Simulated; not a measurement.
# Quasiparticle gap of SnC (honeycomb multilayer), part 2 of 2

Wanted: the gap of SnC (honeycomb multilayer) with a many-body correction, and the time that it takes.

PBEsol, then G0W0 on it, plane waves, PAW. Known limits of the many-body steps: finite bands, screening cutoff and k mesh; no spin-orbit coupling in G0W0; screening cutoff under 40 eV in some runs.

So far. Step 2 (The PBEsol band structure): Over mesh and path the gap is 0.426 eV, from k = (0.133, 0.133, 0.000) to k = Γ. The least direct gap found is 0.990 eV, at k = Γ. The program's warnings for this run: xc potential rough in thin density. Step 3 (G0W0 on the 6×6×1 mesh): Over all 7 irreducible mesh points the G0W0 gap is 1.339 eV, from k = (0.167, 0.167, 0.000) to k = Γ. The PBEsol gap of this run on the mesh is 0.465 eV.

In doubt: masses and optical values from hybrid runs of this build are listed as unsure (in some of the runs), which bears on the screening that GW takes from such a start.

**4. Spin-orbit coupling in PBEsol**

This run has two-component orbitals with spin-orbit coupling.

This step: DFT, PBEsol with spin-orbit coupling, plane waves, PAW; PAW set soft_1.

input.yaml reads:

```yaml
crystal:
  lattice:
    - [3.6582831931, 0.0, 0.0]
    - [-1.8291415966, 3.1681661795, 0.0]
    - [0.0, 0.0, 33.5]
  atoms:
    - { symbol: Sn, position: [0.3333333333, 0.6666666667, 0.4233682527] }
    - { symbol: C, position: [0.6666666667, 0.3333333333, 0.4245839121] }
    - { symbol: Sn, position: [0.6666666667, 0.3333333333, 0.5] }
    - { symbol: C, position: [0.3333333333, 0.6666666667, 0.5] }
    - { symbol: Sn, position: [0.3333333333, 0.6666666667, 0.5766317473] }
    - { symbol: C, position: [0.6666666667, 0.3333333333, 0.5754160879] }
  periodic: [true, true, false]
kpoints:
  mp_grid: { grid: [6, 6, 1] }
  band_path:
    path:
      - [0.0, 0.0, 0.0]
      - [0.5, 0.0, 0.0]
      - [0.3333333333, 0.3333333333, 0.0]
      - [0.1333333333, 0.1333333333, 0.0]
    npoints: 1
hamiltonian:
  xc: pbesol
  pseudopotentials: { kind: paw_fr, paw: { folder: soft_1 }, xc_functional: pbe }
scf:
  occupations: { method: fermi_dirac, width: 0.02 }
  n_extra_bands: 12
magnetization:
  noncollinear: true
  spin_orbit: true
output:
  eigenvalues: true
```

On the command line:

```
dft run input.yaml --threads 4 --pin off --max-ram 17510MiB --backend cpu --events-out ev --progress --plain --runs-dir out
```

Numbers of over 12 decimals in the logs are rounded to 6 here.

The log of the run:

```text
[...]
non-collinear run that drives no moment, with spin-orbit: no starting moment large enough to seed its density (crystal.atoms[].spin), no starting occupations that ask for one, no magnetisation constraint and no magnetic field, so the semilocal B_xc is pinned to zero
Crystal: 6 atoms, lattice volume = 388.267 Å³
Basis set: ecut = 420 eV, 7479 PW (Γ)
Bands: 66, of which v1, the nominal top of the filled ones, is band 54 counted from 1 (53 counted from 0)
Symmetry: 12 space group operations + 12 with time reversal
[...]
k-points: 7 of 36 (time reversal used)
Projection manifold: j_resolved (fully-relativistic pseudo-atomic orbitals)
[...]
SCF iter   1: F=—  HF=-18594.789924 eV  |F-HF|=—  |Δ(HF+E_count)|=         —  Δρ=5.80e-2  dr2=2.27e1  dr2_m=0.00e0 (ungated)  ethr=3.10e-3  |M|=0.00e0 ∫|m|=0.00e0 μB  |m|>n=0.0e0 m-floor=0.0e0 τ_xc=0.0e0  β_m=0.30  ⟨swp⟩=14.4  Hψ=3474  notcnv=0
[...]
spin=Noncollinear: Resta preconditioning applied to the charge; magnetization (m_x, m_y, m_z) channels mix plain (no charge-response kernel on spin).
SCF iter   2: F=—  HF=-18589.144413 eV  |F-HF|=—  |Δ(HF+E_count)|=    5.65e0  Δρ=1.84e-2  dr2=1.84e0  dr2_m=0.00e0 (ungated)  ethr=3.10e-3  |M|=0.00e0 ∫|m|=0.00e0 μB  |m|>n=0.0e0 m-floor=0.0e0 τ_xc=0.0e0  β_m=0.35  ⟨swp⟩=5.4  Hψ=1312  notcnv=0  defer=42
[...]
SCF iter  11: F=-18588.683774 eV  HF=-18588.683774 eV  |F-HF|=4.54e-9  |Δ(HF+E_count)|=   4.88e-8  Δρ=1.33e-6  dr2=6.60e-9  dr2_m=0.00e0 (ungated)  ethr=1.85e-10  |M|=0.00e0 ∫|m|=0.00e0 μB  |m|>n=0.0e0 m-floor=0.0e0 τ_xc=0.0e0  ⟨swp⟩=33.3  Hψ=3240  notcnv=0
SCF 1 converged in 11 iterations: F = -18588.683774 eV  dr2 = 6.60e-9
[...]
SCF converged after 11 iterations
Magnetization: |M| = 0.0000 μB,  M = (+0.0000, +0.0000, +0.0000) μB
Absolute magnetization: 0.0000 μB (∫|m|)
  site 0: m = (+0.0000, +0.0000, +0.0000) μB, |m| = 0.0000 μB  (R = 0.87 Å)
  site 1: m = (+0.0000, +0.0000, +0.0000) μB, |m| = 0.0000 μB  (R = 0.87 Å)
  site 2: m = (+0.0000, +0.0000, +0.0000) μB, |m| = 0.0000 μB  (R = 0.87 Å)
  site 3: m = (+0.0000, +0.0000, +0.0000) μB, |m| = 0.0000 μB  (R = 0.87 Å)
  site 4: m = (+0.0000, +0.0000, +0.0000) μB, |m| = 0.0000 μB  (R = 0.87 Å)
  site 5: m = (+0.0000, +0.0000, +0.0000) μB, |m| = 0.0000 μB  (R = 0.87 Å)
Free energy (F): -18588.683774 eV
[...]
Internal energy: -18588.683773 eV  (E = F + TS)
E sigma→0 (E₀):  -18588.683773 eV
Entropy (-TS):   -0.000000 eV (-0.000 meV/atom)
Fermi energy:    -4.021107 eV
[...]
--- Band table (eV; the first three rows and the last of 7) ---
  k-point 0: bands = [... 50 lower, -4.8461, -4.8461, -4.7640, -4.7640, -3.8010, -3.8010, -3.2469, -3.2469, ... 8 higher]
  k-point 1: bands = [... 50 lower, -5.2627, -5.2627, -4.3852, -4.3852, -2.5108, -2.5108, -2.0442, -2.0442, ... 8 higher]
  k-point 2: bands = [... 50 lower, -5.5690, -5.5690, -4.5992, -4.5992, -2.7289, -2.7289, -2.3161, -2.3161, ... 8 higher]
  k-point 6: bands = [... 50 lower, -6.1025, -6.0876, -4.2769, -4.2675, -1.9916, -1.9800, -0.8277, -0.8197, ... 8 higher]
  ° read free of the cell's end (the report's vacuum.weakly_bound_levels)
```

It took 32 s on 4 threads of Arm Neoverse V1, shared host; peak memory 2 GiB; 2.1 min of CPU time.

This step gave:

| Item | Value |
| --- | --- |
| gap | 0.4216 eV |
| valence top at | k = (0.133, 0.133, 0.000) |
| conduction bottom at | Γ |
| least direct gap | 0.9631 eV |
| cell height | 33.5 Å |
| thickness between outer atoms | 5.134 Å |
| ionisation potential (top face) | 4.222 eV |
| electron affinity (top face) | 3.801 eV |

Over mesh and listed points the gap is 0.422 eV, from k = (0.133, 0.133, 0.000) to k = Γ. The least direct gap found is 0.963 eV, at k = Γ. PBEsol+SOC against PBEsol: 0.422 − 0.426 = −0.004 eV, with the same mesh, set of files (read in its fully relativistic form for the spin-orbit run) and cutoff, and both edges at the same k points. The spin-orbit run sees mesh and listed points alone, so its gap is an upper bound: the coupling can move an edge off these points, the more so as this crystal has no centre of inversion, and the change over the zone, its sign included where it is small, is not known.

**5. The runs together**

Each gap is the least one over the points named; times are wall times on shared hosts, not benchmarks. A G0W0 time includes the run's own self-consistent start. Runs with listed points see these and the mesh alone, so an edge that moves elsewhere is missed. Rows marked * are further runs, not shown as steps, whose inputs differ from the G0W0 step on the same start in the columns given; solver thresholds can differ too.

```tsv
level	mesh	files, cutoff	bands summed, screening	points	gap (eV)	valence top	conduction bottom	least direct gap (eV)	time
PBEsol	6×6×1	soft_1 PAW, 420 eV	-	mesh and path	0.426	(0.133, 0.133, 0.000)	Γ	0.990	9.4 s
PBEsol+SOC	6×6×1	soft_1 PAW, 420 eV	-	mesh and listed points	0.422	(0.133, 0.133, 0.000)	Γ	0.963	32 s
G0W0@PBEsol*	6×6×1	soft_1 PAW, 420 eV	217, 36 eV	all 7 irreducible mesh points	1.281	(0.167, 0.167, 0.000)	Γ	1.744	88 s
G0W0@PBEsol	6×6×1	soft_1 PAW, 420 eV	489, 65 eV	all 7 irreducible mesh points	1.339	(0.167, 0.167, 0.000)	Γ	1.837	7.4 min
```

**6. Results**

```yaml
pbesol_gap_over_mesh_and_path: 0.426 eV, from k = (0.133, 0.133, 0.000) to k = Γ
g0w0_pbesol_gap_over_all_7_irreducible_mesh_points: 1.339 eV, from k = (0.167, 0.167, 0.000) to k = Γ
pbesol_soc_gap_over_mesh_and_listed_points: 0.422 eV
gw_settings: 6×6×1 mesh, 462 empty bands, screening to 65 eV, PAW set soft_1 files
known_limits: finite bands, screening cutoff and k mesh; no spin-orbit coupling in G0W0; screening cutoff under 40 eV in some runs
```

Over all 7 irreducible mesh points the G0W0 gap is 1.339 eV, from k = (0.167, 0.167, 0.000) to k = Γ. The PBEsol gap of this run on the mesh is 0.465 eV. Other states bound it: the two that bound the G0W0 gap lie 0.482 eV apart in PBEsol, so state for state the correction is 1.339 − 0.482 = +0.857 eV, while gap against gap it is 1.339 − 0.465 = +0.874 eV. The valence state moves by −4.383 − (−4.287) = −0.096 eV and the conduction state by −3.044 − (−3.805) = +0.761 eV, on the run's own scale; with 217 bands the edge states move by +0.264 and +1.063 eV, so the split between the edges depends on the bands and cutoff. Over mesh and path, PBEsol puts the valence top at k = (0.133, 0.133, 0.000), where no G0W0 correction was computed. The G0W0 gap over the whole zone is therefore not known from this run; at its settings it can only be equal to or under the 1.339 eV found, and no correction is carried over from another point. For the start itself the gap is 0.426 eV over mesh and path and 0.465 eV on the mesh of the G0W0 run. From 217 bands and 36 eV to 489 bands and 65 eV the gap moves by 1.339 − 1.281 = +0.058 eV; bands and screening cutoff rise together, so their parts are not told apart. Two runs can't test a law of convergence, so the limit is not known. G0W0 on other starts in this series, not shown as steps and not all at these settings: 1.828 eV on HSE06 (6×6×1, soft_1 PAW, 241 bands, 39 eV). PBEsol+SOC against PBEsol: 0.422 − 0.426 = −0.004 eV, with the same mesh, set of files (read in its fully relativistic form for the spin-orbit run) and cutoff, and both edges at the same k points. The spin-orbit run sees mesh and listed points alone, so its gap is an upper bound: the coupling can move an edge off these points, the more so as this crystal has no centre of inversion, and the change over the zone, its sign included where it is small, is not known. What spin-orbit coupling does to the G0W0 levels was not computed, so no sum with the G0W0 gap is formed. The G0W0 runs are scalar-relativistic. No pair of G0W0 runs that differ in the mesh alone is shown (6×6×1 is a supercell whose nearest images lie 22 Å apart), so the error from the mesh is not known here. G0W0 is shown with one set of atomic data (soft_1 PAW), so the error from the files is not known here. A screening cutoff under 40 eV is crude: G0W0@PBEsol with 217 bands at 36 eV. Here neighbouring layers have come within bonding distance, so this is no stack of separate sheets.

[Paths, hosts, dates, memory and timing lines, banners, echoed tables and standing remarks are left out of the program output.]

[Logs are printed without paths, hosts, clocks, repeated set-up lines and the standing remarks that a program may print on its own settings, such as how far it seeks lower states.]

[Runs of the session that timed out or met a known fault of the program may be left out.]

[Cells called generated may have been cut or substituted from an entry of the Crystallography Open Database or the Materials Project.]

[Hosts, paths, dates, database ids (printed as entryN), source tags and the programs' standing remarks are cut or masked in the printed files.]
